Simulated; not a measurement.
# Stack of 1T-ZnBr2 under Hf2CO2 MXene, shifted by two thirds of the diagonal in a perpendicular field

Wanted: the out-of-plane response of the stack of 1T-ZnBr2 under Hf2CO2 MXene, shifted by two thirds of the diagonal. A positive field points along +c.

Method: plane-wave DFT, PBE-D3(BJ), built-in PAW, in the first sound run; inputs show where later runs differ.

Most raw output is cut from this account.

### 1. Set-up

The cell holds 8 atoms: 2 Br, 1 Zn, 2 O, 2 Hf and 1 C. Its edges and angles: a = 3.302 Å, b = 3.302 Å, c = 52.630 Å, α = 90.0°, β = 90.0°, γ = 120.0°. Regions: layer 1: 1T-ZnBr2, 3 atoms (2 Br and 1 Zn); layer 2: Hf2CO2 MXene, 5 atoms (2 O, 2 Hf and 1 C). Vacuum lies along c.

### 2. Relaxation

The starting cell is a guess, so the in-plane lattice and the atoms are relaxed first, with the slab cut off from its images along the normal.

The input, input.yaml:

```yaml
crystal:
  lattice:
    - [3.301797, 0.0, 0.0]
    - [-1.6508985, 2.8594400801, 0.0]
    - [0.0, 0.0, 52.6295795647]
  atoms:
    - { symbol: Br, position: [0.6666666667, 0.3333333333, 0.3971150857] }
    - { symbol: Zn, position: [0.0, 0.0, 0.4239691172] }
    - { symbol: Br, position: [0.3333333333, 0.6666666667, 0.4508231486] }
    - { symbol: O, position: [0.0, 0.0, 0.5087753501] }
    - { symbol: Hf, position: [0.3333333333, 0.6666666667, 0.5311719118] }
    - { symbol: C, position: [0.6666666667, 0.3333333333, 0.5558301322] }
    - { symbol: Hf, position: [0.0, 0.0, 0.5804883526] }
    - { symbol: O, position: [0.3333333333, 0.6666666667, 0.6028849143] }
  periodic: [true, true, false]
kpoints:
  mp_grid: { grid: [12, 12, 1] }
hamiltonian:
  xc: pbe
  dispersion: d3bj
scf:
  occupations: { method: fermi_dirac, width: 0.05 }
  convergence: { dr2_threshold: 1.0e-09 }
relax:
  f_tol: 0.004
  max_steps: 90
  cell: {}
output:
  write_potential: true
  write_density: true
  volumetric_format: npy
```

On the command line:

```
> dft run input.yaml --threads 4 --pin off --max-ram 12288MiB --backend cpu --events-out ev --progress --plain --runs-dir out
```

Run time: 4.2 min. Hardware: 4 threads of Arm Neoverse V1, shared host; peak memory 1.3 GiB; 16 min of CPU time.

Relaxation path:

| step | energy less that of the first step (eV) | largest force component (eV/Å) | volume (Å³) |
| --- | --- | --- | --- |
| 1 | 0.0000 | 4.4308 | 496.89 |
| 2 | -1.3384 | 2.8694 | 509.23 |
| 3 | -1.5240 | 0.6708 | 526.02 |
| 4 | -1.6288 | 0.3328 | 511.58 |
| 5 | -1.6388 | 0.1550 | 512.88 |
| 6 | -1.6418 | 0.0239 | 513.50 |
| 7 | -1.6418 | 0.0102 | 513.71 |
| 8 | -1.6418 | 0.0066 | 513.71 |
| 9 | -1.6418 | 0.0011 | 513.72 |
| 10* | -1.6513 | 0.0025 | 513.72 |
| 11 | -1.6512 | 0.0029 | 514.09 |
| 12* | -1.6514 | 0.0029 | 514.09 |

Relaxation steps marked * repeat the geometry before them on a plane-wave basis chosen anew for their cell, so energy and pressure can jump there.

Forces are held to the 6 operations that the run works with; a distortion that breaks them can't arise in this run.

| cell as run | before | after | change |
| --- | --- | --- | --- |
| a (Å) | 3.302 | 3.358 | +1.7 % |
| b (Å) | 3.302 | 3.358 | +1.7 % |

The atoms that moved most (Å, along periodic axes as changes of fractional coordinates times the final cell, across vacuum about the mean position):

| atom | dx | dy | dz | length |
| --- | --- | --- | --- | --- |
| Br3 | 0.000 | 0.000 | 0.290 | 0.290 |
| O8 | 0.000 | 0.000 | -0.267 | 0.267 |
| O4 | 0.000 | 0.000 | 0.186 | 0.186 |
| Br1 | 0.000 | 0.000 | -0.151 | 0.151 |
| Hf5 | 0.000 | 0.000 | -0.109 | 0.109 |
| Zn2 | 0.000 | 0.000 | 0.073 | 0.073 |
| C6 | 0.000 | 0.000 | -0.044 | 0.044 |
| Hf7 | 0.000 | 0.000 | 0.021 | 0.021 |

The lattice constant a goes from 3.302 to 3.358 Å.

### 3. Single point, field 0, start network

A sawtooth potential applies the field, turning back in the middle of the vacuum. With the dipole correction the typed value is the field outside the slab. The induced dipole is small, so the SCF threshold is tight.

The cell differs from the one that the last finished run ended in (c 52.630 → 28.714 Å).

The input, input.yaml:

```yaml
crystal:
  lattice:
    - [3.3584448693, 0.0, 0.0]
    - [-1.6792224347, 2.908498574, 0.0]
    - [0.0, 0.0, 28.7137048262]
  atoms:
    - { symbol: Br, position: [0.6666666667, 0.3333333333, 0.3134391767] }
    - { symbol: Zn, position: [0.0, 0.0, 0.3704705547] }
    - { symbol: Br, position: [0.3333333333, 0.6666666667, 0.4272493731] }
    - { symbol: O, position: [0.0, 0.0, 0.5298367565] }
    - { symbol: Hf, position: [0.3333333333, 0.6666666667, 0.5606223747] }
    - { symbol: C, position: [0.6666666667, 0.3333333333, 0.6080807813] }
    - { symbol: Hf, position: [0.0, 0.0, 0.6555383029] }
    - { symbol: O, position: [0.3333333333, 0.6666666667, 0.6865608233] }
kpoints:
  mp_grid: { grid: [18, 18, 1] }
  band_path:
    path: [[0, 0, 0], [0.5, 0, 0], [0.33333333, 0.33333333, 0], [0, 0, 0]]
    npoints: 16
hamiltonian:
  xc: pbe
  dispersion: d3bj
scf:
  occupations: { method: fermi_dirac, width: 0.05 }
  convergence: { dr2_threshold: 1.0e-10 }
efield:
  axis: 3
  dipole_correction: true
  ramp_position: 0.97
  ramp_width: 0.06
  amplitude: 0
output:
  dos: { projected: true, e_range: [-6, 5] }
  bader: true
  write_potential: true
  write_density: true
  volumetric_format: npy
  elf: true
```

Wall time 50 s (4 threads); peak memory 1.1 GiB.

This step gave:

```
dipole along the normal            : -0.01122 e·Å
gap along the path                 : 1.170 eV
smallest direct gap along the path : 2.111 eV
step between the vacuum levels     : 0.2079 eV
ionisation energy, upper face      : 5.217 eV
electron affinity, upper face      : 4.046 eV
ionisation energy, lower face      : 5.009 eV
gap, the smaller of path and mesh  : 1.170 eV
```

Running mean over a fixed 2.5 Å (it still follows the layers) of the planar mean; the ramp of the sawtooth is left out. Electron's electrostatic potential energy less the Fermi level against z:

z (Å), electron's electrostatic potential energy less the Fermi level (eV) and a bar from the least value:
```
        4       4.45 ##############################
        5       4.45 ##############################
        6       4.43 #############################
        7       3.79 ############################
        8      -1.84 ################
        9      -6.00 #######
       10      -8.24 ##
       11      -7.38 ####
       12      -7.22 #####
       13      -3.44 #############
       14       0.19 ####################
       15      -4.93 #########
       16      -9.33 
       17      -8.62 ##
       18      -8.76 #
       19      -9.10 
       20      -4.29 ###########
       21       2.33 #########################
       22       4.57 ##############################
       23       4.66 ##############################
       24       4.66 ##############################
       25       4.66 ##############################
```

The density of states has structure finer than the step of the table below, so its rows give means over 0.25 eV, whole bins alone (the curve runs from -6 to 2.6 eV). Peaks (eV: height): -5.920: 8.50, -5.170: 8.51, -4.760: 15.3, -4.680: 16.4, -4.430: 21.0, -4.290: 18.7, -2.830: 13.6.

The density of states by energy, zero at the Fermi level of the run, which the smearing sets inside the gap; means over each step:

| energy (eV) | density of states (states/eV a cell) |
| --- | --- |
| -5.75 | 3.86 |
| -5.50 | 6.35 |
| -5.25 | 5.57 |
| -5.00 | 7.82 |
| -4.75 | 12.4 |
| -4.50 | 7.98 |
| -4.25 | 9.23 |
| -4.00 | 1.77 |
| -3.75 | 2.39 |
| -3.50 | 2.40 |
| -3.25 | 5.37 |
| -3.00 | 4.23 |
| -2.75 | 7.32 |
| -2.50 | 4.65 |
| -2.25 | 4.66 |
| -2.00 | 6.22 |
| -1.75 | 5.62 |
| -1.50 | 3.02 |
| -1.25 | 1.47 |
| -1.00 | 0.436 |
| -0.75 | 0.302 |
| -0.50 | 0.0310 |
| -0.25 | 0 |
| 0.00 | 0 |
| 0.25 | 0 |
| 0.50 | 0.0123 |
| 0.75 | 1.08 |
| 1.00 | 1.57 |
| 1.25 | 2.44 |
| 1.50 | 2.59 |
| 1.75 | 1.93 |
| 2.00 | 2.15 |
| 2.25 | 2.12 |

Projected DOS per atom over height of the atomic layer and energy from the Fermi level. Layers: Br Zn Br O Hf C Hf O from below.

Ten even steps from '_' (0.00 states/eV) to '@' (2.77 states/eV), each cell a mean:
```
__::____..__..__
__--____..______
__..____::__::__
________--__--__
________..__..__
________________
________________
________________
________________
__________..____
..__....__--__..
--__--....##....
--__--....==..__
++__++::..==....
++__++....::__..
==__==__________
--__--__________
==__--**......%%
==__==%%::..::@@
..__..%%--..--%%
..__..**::__::++
::__::--::..::--
```
Columns: height of the atomic layer (Å) from 9 to 19.7 (not evenly spaced); rows upwards: energy from the Fermi level (eV) from -5.96 to 2.59.

Electronic bands along the path, in eV, zero at the Fermi level of the run, which the smearing sets inside the gap:

| point | band 44 | band 45 | band 46 | band 47 | band 48 | band 49 | band 50 | band 51 |
| --- | --- | --- | --- | --- | --- | --- | --- | --- |
| Γ | -1.32 | -1.32 | -0.55 | -0.55 | 1.56 | 1.56 | 2.01 | 2.13 |
| halfway | -2.49 | -1.71 | -1.61 | -1.48 | 1.03 | 2.78 | 2.89 | 2.96 |
| M | -2.85 | -2.05 | -1.84 | -1.79 | 0.62 | 1.39 | 3.09 | 3.65 |
| halfway | -2.95 | -2.86 | -2.47 | -2.09 | 1.35 | 1.88 | 3.07 | 3.09 |
| K | -3.13 | -2.78 | -2.71 | -2.70 | 1.91 | 2.06 | 2.70 | 2.75 |
| halfway | -2.64 | -2.37 | -2.18 | -1.53 | 1.38 | 2.57 | 2.90 | 3.41 |
| Γ | -1.32 | -1.32 | -0.55 | -0.55 | 1.56 | 1.56 | 2.01 | 2.13 |

Electrostatic potential energy in the ca plane at fractional y = 0.000, with atoms of Zn and O and Hf within 0.2 Å of it. With pseudopotentials it is smooth inside the atoms' cores, unlike the true potential.

Values in eV, 5 rows by 16 columns, each cell a mean:
```
  8   8   7   5 -18 -25   3   7   7 -22  -2   3 -21 -32  -2   7
  8   8   6   2   0  -1   1   5   7   2  -5   2  -2  -7   4   7
  8   8   5  -2   3   4  -1   3   6   1 -10   0   3   2   6   8
  8   8   6   3  -4  -6   3   6   7   0  -2   3  -7 -15   3   7
  8   8   7   5 -22 -29   3   7   6 -30  -4   3 -24 -34  -4   7
```
Columns run along c (16.0 Å, from fractional 0.20 to 0.76 of the cell; values clipped at the 3rd and 97th percentile), rows up along a (3.4 Å). Atoms in or near the plane, at fractional coordinates: Zn at (0.37, 0.00), O at (0.53, 0.00), Hf at (0.66, 0.00).

Valence density in the ca plane at fractional y = 0.000, with atoms of Zn and O and Hf within 0.2 Å of it. It is the smooth field of the valence electrons, not physical close to the nuclei.

Values in e/Å³, 5 rows by 16 columns, each cell a mean:
```
 0  0  2  6  0  0  0  3  1  0  2 12  1  0  0  0
 0  0  0  0  0  0  0  0  0  0  0  1  0  0  0  0
 0  1  0  0  0  0  0  0  1  0  0  0  0  0  0  0
 0  0  0  0  0  0  0  1  0  0  0  2  0  0  0  0
 0  0  3 11  0  0  0  4  1  0  3 18  1  0  0  0
```
Columns run along c (16.0 Å, from fractional 0.27 to 0.82 of the cell), rows up along a (3.4 Å). Atoms in or near the plane, at fractional coordinates: Zn at (0.37, 0.00), O at (0.53, 0.00), Hf at (0.66, 0.00).

ELF in the ca plane at fractional y = 0.000, with atoms of Zn and O and Hf within 0.2 Å of it. It is the smooth field of the valence electrons, not physical close to the nuclei.

Ten even steps from '0' (0.00) to '9' (0.85), each cell a mean:
```
01110001110000279879621113899940000000000000
43211111343210158997312332587510000000000000
87631113688741025542112664222123310000000000
99852126899972001111223787312466521000000000
99852126899973000001223787412577521000000000
98741124799861012321113675211245420000000000
65421112466420037874112542355211100000000000
12110001121100169998511212799730000000000000
01110001110000289658721114999950000000000000
```
Columns run along c (16.0 Å, from fractional 0.31 to 0.86 of the cell), rows up along a (3.4 Å). Atoms in or near the plane, at fractional coordinates: Zn at (0.37, 0.00), O at (0.53, 0.00), Hf at (0.66, 0.00).

The gap is 1.17 eV, with the valence edge 5.22 eV and the conduction edge 4.05 eV under the upper vacuum level. Spin-orbit coupling, left out in this run, matters for the bands of elements this heavy.

### 4. Atoms held, field 0.1 V/Å

Edit input.yaml of step 3 so:

```diff
@@ -28,8 +28,6 @@
   dipole_correction: true
-  ramp_position: 0.97
-  ramp_width: 0.06
-  amplitude: 0
+  ramp_position: 0.9498
+  ramp_width: 0.0885
+  amplitude: 0.1
 output:
-  dos: { projected: true, e_range: [-6, 5] }
-  bader: true
   write_potential: true
@@ -37,2 +35 @@
   volumetric_format: npy
-  elf: true
```

The job ended after 48 s (4 threads; peak memory 1.1 GiB; 3.1 min of CPU time).

The dipole is 0.0456 e·Å, 0.0568 e·Å from its value without field, and the gap 1.166 eV.

### 5. Atoms held, field -0.1 V/Å

Edit input.yaml of step 4 so:

```diff
@@ -30,3 +30,3 @@
   ramp_width: 0.0885
-  amplitude: 0.1
+  amplitude: -0.1
 output:
```

The job ended after 46 s (4 threads; peak memory 1.1 GiB).

The dipole is -0.0680 e·Å, -0.0568 e·Å from its value without field, and the gap 1.173 eV.

### 6. Single point, field 0.5 V/Å

Edit input.yaml of step 5 so:

```diff
@@ -28,5 +28,5 @@
   dipole_correction: true
-  ramp_position: 0.9498
-  ramp_width: 0.0885
-  amplitude: -0.1
+  ramp_position: 0.8929
+  ramp_width: 0.2023
+  amplitude: 0.5
 output:
```

The job ended after 54 s (4 threads; peak memory 1.1 GiB; 3.5 min of CPU time).

The dipole is 0.273 e·Å, 0.284 e·Å from its value without field, and the gap 1.051 eV.

### 7. Single point, field -0.3 V/Å

Edit input.yaml of step 6 so:

```diff
@@ -28,6 +28,8 @@
   dipole_correction: true
-  ramp_position: 0.8929
-  ramp_width: 0.2023
-  amplitude: 0.5
+  ramp_position: 0.9473
+  ramp_width: 0.0935
+  amplitude: -0.3
 output:
+  dos: { projected: true, e_range: [-6, 5] }
+  bader: true
   write_potential: true
@@ -35 +37,2 @@
   volumetric_format: npy
+  elf: true
```

The job ended after 60 s (4 threads; peak memory 1.1 GiB; 3.9 min of CPU time).

The dipole is -0.182 e·Å, -0.170 e·Å from its value without field, and the gap 1.176 eV.

### 8. Response, atoms held

This step: plane-wave DFT, PBE-D3(BJ), built-in PAW; response to a field along the normal, atoms held.

The dipoles give the slope, and the difference of two potentials shows where the field is screened.

Numbers from this step:

* equivalent conductor thickness p/(ε₀AE): 10.52 Å
* distance between the outer atoms: 10.71 Å

Table of dipole of the cell by applied field:

| applied field (V/Å) | dipole of the cell (e·Å) |
| --- | --- |
| -0.300 | -0.182 |
| -0.100 | -0.0680 |
| 0.000 | -0.0112 |
| 0.100 | 0.0456 |
| 0.500 | 0.273 |

Local field over the applied field, running mean. From the potentials at -0.1 and 0.1 V/Å; running mean over 2.5 Å. The local field over applied field by z:

z (Å), local field over applied field and a bar:
```
      4.5      0.999 ##############################
      5.0      0.997 ##############################
      5.5      0.992 ##############################
      6.0      0.974 #############################
      6.5      0.925 ############################
      7.0      0.820 ########################
      7.5      0.658 ###################
      8.0      0.478 #############
      8.5      0.305 ########
      9.0      0.180 ####
      9.5      0.132 ##
     10.0      0.134 ##
     10.5      0.136 ##
     11.0      0.135 ##
     11.5      0.129 ##
     12.0      0.140 ##
     12.5      0.209 #####
     13.0      0.319 ########
     13.5      0.409 ###########
     14.0      0.448 ############
     14.5      0.424 ###########
     15.0      0.338 #########
     15.5      0.231 #####
     16.0      0.142 ##
     16.5      0.089 #
     17.0      0.069 
     17.5      0.069 
     18.0      0.071 
     18.5      0.096 #
     19.0      0.155 ###
     19.5      0.261 ######
     20.0      0.406 ###########
     20.5      0.572 ################
     21.0      0.732 #####################
     21.5      0.863 ##########################
     22.0      0.946 ############################
     22.5      0.981 #############################
     23.0      0.994 ##############################
     23.5      0.998 ##############################
     24.0      0.999 ##############################
     24.5      1.000 ##############################
```

The induced electron density oscillates, so the rows of the table below give means over windows of 1 Å about each position, cut where the curve ends. Its maxima inside the range that stand out by 2 % of the span (Å: e/Å³ per V/Å): 8.1: 0.00394, 11.4: 0.00167, 14.7: 0.00267, 15.4: 0.00188, 16.7: 6.5e-4, 18.8: 1.2e-4, 19.9: -0.00140. Its minima: 10.0: -0.00169, 13.2: -0.00330, 15.1: 0.00130, 16.2: -9.5e-5, 18.1: -6.9e-4, 19.6: -0.00193, 20.3: -0.00341.

Electrons, planar mean, per unit field. Table of induced electron density by z; means over each step:

z (Å), induced electron density (e/Å³ per V/Å) and a bar from the least value:
```
        5    0.00001 #############
        6    0.00014 ##############
        7    0.00114 ###################
        8    0.00329 ##############################
        9    0.00073 #################
       10   -0.00106 #######
       11    0.00089 #################
       12   -0.00017 ############
       13   -0.00246 
       14    0.00025 ##############
       15    0.00191 #######################
       16    0.00031 ##############
       17    0.00034 ###############
       18   -0.00037 ###########
       19   -0.00039 ###########
       20   -0.00229 #
       21   -0.00193 ###
       22   -0.00030 ###########
       23   -0.00003 #############
       24    0.00000 #############
```

The smaller of the gaps on the path and on the k-mesh, counted as 0 under 0.03 eV. The gap by applied field:

| applied field (V/Å) | gap (eV) |
| --- | --- |
| -0.300 | 1.18 |
| -0.100 | 1.17 |
| 0.000 | 1.17 |
| 0.100 | 1.17 |
| 0.500 | 1.05 |

By hand: between -0.1 and 0.1 V/Å the dipole changes by 0.1136 e·Å, a slope of 0.5680 e·Å²/V. A perfect conductor of thickness t has p = ε₀AEt, so t = 180.95 × 0.5680 / 9.768 = 10.52 Å (e/ε₀ = 180.95 V·Å, A in Å²).

The induced dipole is that of a conductor 10.52 Å thick.

### 9. Field on, atoms free, field 0.1 V/Å

This step: plane-wave DFT, PBE-D3(BJ), built-in PAW.

Now the atoms may follow the field. A weak field makes forces of meV/Å to tens of meV/Å, so the force tolerance is set well below the usual one.

input.yaml, the sections that differ from step 7:

```yaml
kpoints:
  mp_grid: { grid: [12, 12, 1] }
efield:
  axis: 3
  dipole_correction: true
  ramp_position: 0.9498
  ramp_width: 0.0885
  amplitude: 0.1
relax:
  f_tol: 0.001
  max_steps: 60
output:
  write_potential: true
  write_density: true
  volumetric_format: npy
# crystal, hamiltonian, scf: as in step 7
```

It took 47 s on 4 threads; peak memory 0.79 GiB.

Hardly anything moved in the relaxation; the energy changed by under 0.2 meV an atom.

Numbers from this step:

```yaml
dipole_along_the_normal: 0.05071 e·Å
```

The relaxation took 5 steps and lowered the energy by 2.6e-4 eV; the largest force on the free atoms ends at 3.1e-4 eV/Å.

The dipole is 0.0507 e·Å, 0.0619 e·Å from its value without field, and the gap on the mesh 1.168 eV.

### 10. Relaxing in the field, field -0.1 V/Å

The opposite sign, again from the field-free geometry; the difference of the two cancels what relaxes without a field.

Edit input.yaml of step 9 so:

```diff
@@ -27,3 +27,3 @@
   ramp_width: 0.0885
-  amplitude: 0.1
+  amplitude: -0.1
 relax:
```

Elapsed: 47 s, on 4 threads; peak memory 0.79 GiB.

Hardly anything moved in the relaxation; the energy changed by under 0.2 meV an atom.

Numbers from this step:

```yaml
dipole_along_the_normal: -0.07325 e·Å
```

The relaxation took 5 steps and lowered the energy by 2.6e-4 eV; the largest force on the free atoms ends at 4.0e-4 eV/Å.

The dipole is -0.0732 e·Å, -0.0620 e·Å from its value without field, and the gap on the mesh 1.172 eV.

(Continued in part 2 of 2.)

[Logs are printed without paths, hosts, clocks, repeated set-up lines and the standing remarks that a program may print on its own settings, such as how far it seeks lower states.]

[Hosts, paths, dates, database ids (printed as entryN), source tags and the programs' standing remarks are cut or masked in the printed files.]

[Maps of the electrostatic potential energy from the program leave out the sawtooth potential of an applied field or a dipole correction, so their vacuum need not be flat; planar profiles and work functions include it.]

[The density of states shown here was stored with 400 of the rows of the run's finer table, so its peaks can read low, often by over a quarter, or be missed, and its means over a window can be off by a tenth or more.]
